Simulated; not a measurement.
# The 1T-ZrS2 bilayer (AA) between two gates, part 3 of 3

How do the bands of the 1T-ZrS2 bilayer (AA) follow a displacement field between two gates?

Plane-wave DFT, PBE-D3(BJ), built-in PAW (set soft_1); PAW set soft_1 (the session's first sound run).

So far, gap along the path (eV): step 3 (gated layer, displacement field 0) 1.01; step 4 (displacement field 0.905 V/nm) 0.979; step 5 (displacement field 1.81 V/nm) 0.913; step 6 (displacement field 2.71 V/nm) 0.838.

### 7. Gated layer, displacement field 3.62 V/nm

input.yaml reads:

```yaml
crystal:
  lattice:
    - [3.6411284177, 0.0, 0.0]
    - [-1.8205642088, 3.1533097082, 0.0]
    - [0.0, 0.0, 47.9689829985]
  atoms:
    - { symbol: S, position: [0.6666666667, 0.3333333333, 0.4096397041] }
    - { symbol: Zr, position: [0.0, 0.0, 0.4401151272] }
    - { symbol: S, position: [0.3333333333, 0.6666666667, 0.4705339701] }
    - { symbol: S, position: [0.6666666667, 0.3333333333, 0.5294660299] }
    - { symbol: Zr, position: [0.0, 0.0, 0.5598848728] }
    - { symbol: S, position: [0.3333333333, 0.6666666667, 0.5903602959] }
  periodic: [true, true, false]
  symmetry: { detect: true }
kpoints:
  mp_grid: { grid: [24, 24, 1] }
  band_path:
    path: [[0, 0, 0], [0.5, 0, 0], [0.33333333, 0.33333333, 0], [0, 0, 0]]
    npoints: 16
hamiltonian:
  xc: pbe
  dispersion: d3bj
  pseudopotentials: { kind: paw, paw: { folder: soft_1 } }
scf:
  occupations: { method: fermi_dirac, width: 0.02585 }
  convergence: { dr2_threshold: 1.0e-10 }
output:
  forces: true
  eigenvalues: true
  dos: { projected: true, e_range: [-3, 3], de: 0.01 }
  write_potential: true
  write_density: true
  volumetric_format: npy
  elf: true
external_charges:
  - { charge: 0, barrier: 10, axis: 3, height: 31.819, sigma: 0.25 }
  - { charge: -0.022963, axis: 3, height: 33.319, sigma: 0.5 }
  - { charge: 0, barrier: 10, axis: 3, height: 16.15, sigma: 0.25 }
  - { charge: 0.022963, axis: 3, height: 14.65, sigma: 0.5 }
```

Command:

```bash
$ dft run input.yaml --threads 4 --pin off --max-ram 8192MiB --backend cpu --events-out ev --progress --plain --runs-dir out
```

Numbers of over 12 decimals in the logs are rounded to 6 here.

Log:

```text
[...]
Crystal: 6 atoms, lattice volume = 550.761 Å³
Basis set: ecut = 420 eV, 10625 PW (Γ), exchange–correlation on 50×50×648 points (8 copies of the dense FFT grid, shifted against one another)
Bands: 30, of which v1, the nominal top of the filled ones, is band 24 counted from 1 (23 counted from 0)
Symmetry: 6 space group operations
k-points: 61 of 576 (time reversal used)
[...]
--- Band table (eV; the first three rows and the last of 61) ---
  k-point 0: bands = [... 20 lower, -6.5939, -6.5939, -6.2414, -6.2414, -4.8803, -4.8803, -4.5457, -4.5457, ... 2 higher]
  k-point 1: bands = [... 20 lower, -6.6527, -6.6352, -6.3708, -6.2989, -4.8516, -4.8107, -4.5164, -4.4757, ... 2 higher]
  k-point 2: bands = [... 20 lower, -6.8005, -6.7339, -6.5576, -6.4441, -4.8147, -4.6303, -4.4786, -4.2951, ... 2 higher]
  k-point 60: bands = [... 20 lower, -8.2495, -8.1109, -8.0191, -7.7626, -4.1128, -3.7727, -3.4401, -3.4177, ... 2 higher]
[key lines of the parts left out:]
SCF converged after 15 iterations
Free energy (F): -11987.039265 eV
Fermi energy:    -5.876513 eV
```

The job ended after 51 s (4 threads of Arm Neoverse V2, shared host; peak memory 1.2 GiB; 3.3 min of CPU time).

Running mean over a fixed 2.5 Å (it still follows the layers) of the planar mean; beyond a gate it holds the 10 eV model barrier. Table of electron's electrostatic potential energy less the Fermi level by z:

```tsv
z (Å)	electron's electrostatic potential energy less the Fermi level (eV)
4	14.2
6	14.2
8	14.2
10	14.2
12	14.2
14	14.3
16	10.3
18	4.00
20	-6.49
22	-7.76
24	1.18
26	-7.60
28	-5.90
30	5.10
32	12.8
34	17.5
36	17.5
38	17.5
40	17.5
42	17.5
44	17.5
```

The gap, the smaller of path and mesh, is 0.759 eV.

### 8. Gated layer, displacement field -1.81 V/nm

Changes to input.yaml since step 7:

```diff
@@ -36,4 +36,4 @@
   - { charge: 0, barrier: 10, axis: 3, height: 31.819, sigma: 0.25 }
-  - { charge: -0.022963, axis: 3, height: 33.319, sigma: 0.5 }
+  - { charge: 0.011482, axis: 3, height: 33.319, sigma: 0.5 }
   - { charge: 0, barrier: 10, axis: 3, height: 16.15, sigma: 0.25 }
-  - { charge: 0.022963, axis: 3, height: 14.65, sigma: 0.5 }
+  - { charge: -0.011482, axis: 3, height: 14.65, sigma: 0.5 }
```

Log:

```text
[...]
Crystal: 6 atoms, lattice volume = 550.761 Å³
Basis set: ecut = 420 eV, 10625 PW (Γ), exchange–correlation on 50×50×648 points (8 copies of the dense FFT grid, shifted against one another)
Bands: 30, of which v1, the nominal top of the filled ones, is band 24 counted from 1 (23 counted from 0)
Symmetry: 6 space group operations
k-points: 61 of 576 (time reversal used)
[...]
--- Band table (eV; the first three rows and the last of 61) ---
  k-point 0: bands = [... 20 lower, -6.5112, -6.5112, -6.3154, -6.3154, -4.7938, -4.7938, -4.6244, -4.6244, ... 2 higher]
  k-point 1: bands = [... 20 lower, -6.6114, -6.5706, -6.4443, -6.3724, -4.7652, -4.7242, -4.5949, -4.5542, ... 2 higher]
  k-point 2: bands = [... 20 lower, -6.7980, -6.7197, -6.5805, -6.5165, -4.7283, -4.5569, -4.5437, -4.3737, ... 2 higher]
  k-point 60: bands = [... 20 lower, -8.1994, -8.1510, -8.1060, -7.8071, -4.0285, -3.8491, -3.3704, -3.3509, ... 2 higher]
[key lines of the parts left out:]
SCF converged after 16 iterations
Free energy (F): -11987.065941 eV
Fermi energy:    -5.873212 eV
```

Wall time 51 s (4 threads); peak memory 1.2 GiB.

The density of states has structure finer than the step of the table below, so its rows give means over 0.1 eV, whole bins alone (the curve runs from -3 to 1.93 eV). Peaks (eV: height): -2.98: 14.3, -2.86: 14.6, -2.80: 17.2, -2.73: 10.3, -2.68: 15.2, -2.56: 11.3, -2.49: 10.8.

The density of states by energy, zero at the Fermi level of the run, which the smearing sets inside the gap; means over each step:

energy (eV), density of states (states/eV a cell) and a bar:
```
     -2.9       10.7 ##############################
     -2.8       10.1 ############################
     -2.7        9.1 ##########################
     -2.6        9.5 ###########################
     -2.5        8.7 ########################
     -2.4        4.6 #############
     -2.3        5.8 ################
     -2.2        3.1 #########
     -2.1        3.1 #########
     -2.0        5.2 ###############
     -1.9        6.5 ##################
     -1.8        5.6 ################
     -1.7        6.4 ##################
     -1.6        6.8 ###################
     -1.5        5.7 ################
     -1.4        7.8 ######################
     -1.3        5.0 ##############
     -1.2        5.1 ##############
     -1.1        4.1 ###########
     -1.0        2.3 ######
     -0.9        2.2 ######
     -0.8        2.4 #######
     -0.7        3.5 ##########
     -0.6        0.6 ##
     -0.5        0.3 #
     -0.4        0.0 
     -0.3        0.0 
     -0.2        0.0 
     -0.1        0.0 
      0.0        0.0 
      0.1        0.0 
      0.2        0.0 
      0.3        0.0 
      0.4        0.0 
      0.5        0.7 ##
      0.6        1.2 ###
      0.7        2.1 ######
      0.8        2.6 #######
      0.9        2.8 ########
      1.0        3.1 #########
      1.1        4.0 ###########
      1.2        4.6 #############
      1.3        5.1 ##############
      1.4        5.0 ##############
      1.5        3.7 ##########
      1.6        4.0 ###########
      1.7        3.2 #########
      1.8        3.1 #########
```

The gap, the smaller of path and mesh, is 0.913 eV.

### 9. The series together

This step: plane-wave DFT, PBE-D3(BJ), built-in PAW (set soft_1); response to a displacement field between two gates; PAW set soft_1.

The potential behind each gate is read from every run and counted from the uncharged case.

This step gave:

| Property | Result |
| --- | --- |
| electrostatic distance between the gates | 9.124 Å |
| geometric distance between the gates | 18.67 Å |

Electron's potential behind the upper gate less behind the lower, less the value without field. The step of the electron's potential energy between the gates by displacement field D/eps0:

```tsv
displacement field D/eps0 (V/nm)	step of the electron's potential energy between the gates (eV)
-1.81	-1.65
0.00	0
0.90	0.826
1.81	1.65
2.71	2.48
3.62	3.30
```

The smaller of the gaps on the path and on the k-mesh, counted as 0 under 0.03 eV. Table of gap by displacement field D/eps0:

```tsv
displacement field D/eps0 (V/nm)	gap (eV)
-1.81	0.913
0.00	1.01
0.90	0.979
1.81	0.913
2.71	0.838
3.62	0.759
```

By hand: 3.62 V/nm over the 18.67 Å between the sheets would give 6.76 V in vacuum; the run has 3.30 V, as over 9.12 Å.

### 10. A changed input

This step: plane-wave DFT, PBE-D3(BJ), built-in PAW (set soft_1).

A run with a changed input: it repeats the earlier run at 0.905 V/nm with accuracy to low.

Changes to input.yaml since step 8:

```diff
@@ -29,3 +29,2 @@
   eigenvalues: true
-  dos: { projected: true, e_range: [-3, 3], de: 0.01 }
   write_potential: true
@@ -33,7 +32,7 @@
   volumetric_format: npy
-  elf: true
 external_charges:
   - { charge: 0, barrier: 10, axis: 3, height: 31.819, sigma: 0.25 }
-  - { charge: 0.011482, axis: 3, height: 33.319, sigma: 0.5 }
+  - { charge: -0.005741, axis: 3, height: 33.319, sigma: 0.5 }
   - { charge: 0, barrier: 10, axis: 3, height: 16.15, sigma: 0.25 }
-  - { charge: -0.011482, axis: 3, height: 14.65, sigma: 0.5 }
+  - { charge: 0.005741, axis: 3, height: 14.65, sigma: 0.5 }
+accuracy: low
```

Log:

```text
[...]
Crystal: 6 atoms, lattice volume = 550.761 Å³
Basis set: ecut = 420 eV, 10625 PW (Γ), exchange–correlation on 50×50×648 points (8 copies of the dense FFT grid, shifted against one another)
Bands: 30, of which v1, the nominal top of the filled ones, is band 24 counted from 1 (23 counted from 0)
Symmetry: 6 space group operations
k-points: 61 of 576 (time reversal used)
[...]
SCF iter   1: F=—  HF=-11988.662859 eV  |F-HF|=—  |Δ(HF+E_count)|=         —  Δρ=2.49e-2  dr2=5.41e0  ethr=3.10e-3  ⟨swp⟩=16.5  Hψ=16496  notcnv=0
[...]
SCF iter  15: F=-11987.072613 eV  HF=-11987.072613 eV  |F-HF|=8.91e-11  |Δ(HF+E_count)|=  1.75e-10  Δρ=4.53e-8  dr2=2.59e-11  ethr=1.00e-12  ⟨swp⟩=25.9  Hψ=17648  notcnv=0
SCF 1 converged in 15 iterations: F = -11987.072613 eV  dr2 = 2.59e-11
[...]
SCF converged after 15 iterations
Free energy (F): -11987.072613 eV
[...]
Internal energy: -11987.072613 eV  (E = F + TS)
E sigma→0 (E₀):  -11987.072613 eV
Fermi energy:    -5.872573 eV
[...]
--- Forces (eV/Å), atoms and charges each counted from 1 ---
  atom   1  S     -0.00000000    -0.00000000    -0.01383177
  atom   2  Zr     0.00000000     0.00000000     0.03655319
  atom   3  S      0.00000000     0.00000000    -0.01602348
  atom   4  S     -0.00000000    -0.00000000    -0.01428314
  atom   5  Zr     0.00000000     0.00000000     0.02986028
  atom   6  S      0.00000000     0.00000000    -0.02183489
  external charge   1     0.00000000     0.00000000     0.00362746
  external charge   2     0.00000000     0.00000000    -0.00025979
  external charge   3     0.00000000     0.00000000    -0.00406638
  external charge   4     0.00000000     0.00000000     0.00025963
  max |Σ_I F_I| component, the external charges' with the atoms': 1.12e-6 eV/Å
--- Band table (eV; the first three rows and the last of 61) ---
  k-point 0: bands = [... 20 lower, -6.4767, -6.4767, -6.3478, -6.3478, -4.7519, -4.7519, -4.6644, -4.6644, ... 2 higher]
  k-point 1: bands = [... 20 lower, -6.5856, -6.5368, -6.4770, -6.4041, -4.7235, -4.6825, -4.6346, -4.5941, ... 2 higher]
  k-point 2: bands = [... 20 lower, -6.8240, -6.6870, -6.5864, -6.5470, -4.6871, -4.5962, -4.5019, -4.4136, ... 2 higher]
  k-point 60: bands = [... 20 lower, -8.1848, -8.1632, -8.1411, -7.8203, -3.9905, -3.8851, -3.3440, -3.3317, ... 2 higher]
```

Run time: 49 s. Hardware: 4 threads; peak memory 1.2 GiB; 3.2 min of CPU time.

```tsv
quantity	this run	earlier run	difference
gap along the path (eV)	0.9791	0.9791	0
smallest direct gap along the path (eV)	1.596	1.596	0
gap on the k-mesh (eV)	0.9791	0.9791	0
potential beyond the upper barrier and gate, less the barrier, from the Fermi level (eV)	6.285	6.285	0
```

Nothing in the table moves by 0.01 in its unit.

The change did no harm here.

### 11. A changed input

This step: plane-wave DFT, PBE-D3(BJ), built-in PAW (set soft_1), but for the change named below.

Another changed input: it repeats the earlier run at 0.905 V/nm with hamiltonian.xc from pbe to revpbe and scf.mixing.preconditioner to none.

Changes to input.yaml since step 10:

```diff
@@ -20,3 +20,3 @@
 hamiltonian:
-  xc: pbe
+  xc: revpbe
   dispersion: d3bj
@@ -26,2 +26,3 @@
   convergence: { dr2_threshold: 1.0e-10 }
+  mixing: { preconditioner: none }
 output:
@@ -37,2 +38 @@
   - { charge: 0.005741, axis: 3, height: 14.65, sigma: 0.5 }
-accuracy: low
```

Log:

```text
[...]
Crystal: 6 atoms, lattice volume = 550.761 Å³
Basis set: ecut = 420 eV, 10625 PW (Γ), exchange–correlation on 50×50×648 points (8 copies of the dense FFT grid, shifted against one another)
Bands: 30, of which v1, the nominal top of the filled ones, is band 24 counted from 1 (23 counted from 0)
Symmetry: 6 space group operations
k-points: 61 of 576 (time reversal used)
[...]
SCF iter   1: F=—  HF=-12009.992681 eV  |F-HF|=—  |Δ(HF+E_count)|=         —  Δρ=2.50e-2  dr2=5.42e0  ethr=3.10e-3  ⟨swp⟩=16.5  Hψ=16457  notcnv=0
[...]
SCF iter  18: F=-12008.474960 eV  HF=-12008.474960 eV  |F-HF|=1.46e-11  |Δ(HF+E_count)|=  1.67e-10  Δρ=5.12e-8  dr2=1.57e-11  ethr=1.00e-12  ⟨swp⟩=26.2  Hψ=20276  notcnv=0
SCF 1 converged in 18 iterations: F = -12008.474960 eV  dr2 = 1.57e-11
[...]
SCF converged after 18 iterations
Free energy (F): -12008.474960 eV
[...]
Internal energy: -12008.474960 eV  (E = F + TS)
E sigma→0 (E₀):  -12008.474960 eV
Fermi energy:    -5.785183 eV
[...]
--- Forces (eV/Å), atoms and charges each counted from 1 ---
  atom   1  S     -0.00000000    -0.00000000    -0.04059175
  atom   2  Zr     0.00000000     0.00000000     0.11316912
  atom   3  S      0.00000000     0.00000000     0.04622104
  atom   4  S     -0.00000000    -0.00000000    -0.07704142
  atom   5  Zr    -0.00000000    -0.00000000    -0.04592462
  atom   6  S      0.00000000     0.00000000     0.00461250
  external charge   1     0.00000000     0.00000000     0.00371153
  external charge   2     0.00000000     0.00000000    -0.00025979
  external charge   3     0.00000000     0.00000000    -0.00415648
  external charge   4     0.00000000     0.00000000     0.00025963
  max |Σ_I F_I| component, the external charges' with the atoms': 2.46e-7 eV/Å
--- Band table (eV; the first three rows and the last of 61) ---
  k-point 0: bands = [... 20 lower, -6.4087, -6.4087, -6.2792, -6.2792, -4.6518, -4.6518, -4.5627, -4.5627, ... 2 higher]
  k-point 1: bands = [... 20 lower, -6.5140, -6.4677, -6.4059, -6.3345, -4.6241, -4.5834, -4.5335, -4.4933, ... 2 higher]
  k-point 2: bands = [... 20 lower, -6.7478, -6.6156, -6.5107, -6.4753, -4.5876, -4.4953, -4.4046, -4.3147, ... 2 higher]
  k-point 60: bands = [... 20 lower, -8.0970, -8.0912, -8.0701, -7.7410, -3.8841, -3.7787, -3.2430, -3.2315, ... 2 higher]
```

The job ended after 55 s (4 threads; peak memory 1.2 GiB; 3.6 min of CPU time).

This step gave:

- gap on the k-mesh: 1.016 eV
- gap along the path: 1.016 eV
- smallest direct gap along the path: 1.627 eV
- gap, the smaller of path and mesh: 1.016 eV
- potential beyond the upper barrier and gate, less the barrier, from the Fermi level: 6.200 eV

The electronic bands at the labelled points (eV, zero at the Fermi level of the run, which the smearing sets inside the gap):

```tsv
point	band 21	band 22	band 23	band 24	band 25	band 26	band 27	band 28
Γ	-0.62	-0.62	-0.49	-0.49	1.13	1.13	1.22	1.22
halfway	-1.48	-1.32	-1.21	-0.85	0.93	1.02	2.31	2.40
M	-2.03	-1.58	-1.41	-1.38	0.52	0.65	2.91	3.00
halfway	-2.49	-2.23	-1.90	-1.63	1.22	1.39	2.81	2.89
K	-2.31	-2.31	-2.28	-1.96	1.90	2.01	2.54	2.55
halfway	-2.12	-2.04	-1.14	-1.00	1.51	1.64	1.78	1.97
Γ	-0.62	-0.62	-0.49	-0.49	1.13	1.13	1.22	1.22
```

Force by atom:

```tsv
atom	x (eV/Å)	y (eV/Å)	z (eV/Å)	size
S1	0.000	0.000	-0.041	0.041
Zr2	0.000	0.000	0.113	0.113
S3	0.000	0.000	0.046	0.046
S4	0.000	0.000	-0.077	0.077
Zr5	0.000	0.000	-0.046	0.046
S6	0.000	0.000	0.005	0.005
```

```tsv
quantity	this run	earlier run	difference
gap along the path (eV)	1.016	0.9791	0.037
smallest direct gap along the path (eV)	1.627	1.596	0.031
gap on the k-mesh (eV)	1.016	0.9791	0.037
potential beyond the upper barrier and gate, less the barrier, from the Fermi level (eV)	6.200	6.285	-0.086
```

What moves beyond 0.01 in its unit (for the dipole 0.5 % and 5e-5 e·Å): potential beyond the upper barrier and gate, less the barrier, from the Fermi level (-0.0857 eV), gap along the path (+0.0374 eV), gap on the k-mesh (+0.0374 eV) and smallest direct gap along the path (+0.0315 eV).

### 12. What came out

```
gap with uncharged gates                 : 1.01 eV
electrostatic distance between the gates : 9.12 Å
geometric distance between the gates     : 18.7 Å
gap at 3.62 V/nm                         : 0.759 eV
```

What this shows: The gap goes from 1.01 to 0.76 eV at 3.6 V/nm. The layers screen the field: the voltage is that of a vacuum gap 9.5 Å narrower than the real distance. The gates are charged sheets behind model barriers, not atoms. Gaps are the smaller of those on the path and on the mesh; band edges between these points would make them smaller still. Spin-orbit coupling is left out.

[Logs are printed without paths, hosts, clocks, repeated set-up lines and the standing remarks that a program may print on its own settings, such as how far it seeks lower states.]

[Hosts, paths, dates, database ids (printed as entryN), source tags and the programs' standing remarks are cut or masked in the printed files.]

[Maps of the electrostatic potential energy from the program leave out the sawtooth potential of an applied field or a dipole correction, so their vacuum need not be flat; planar profiles and work functions include it.]
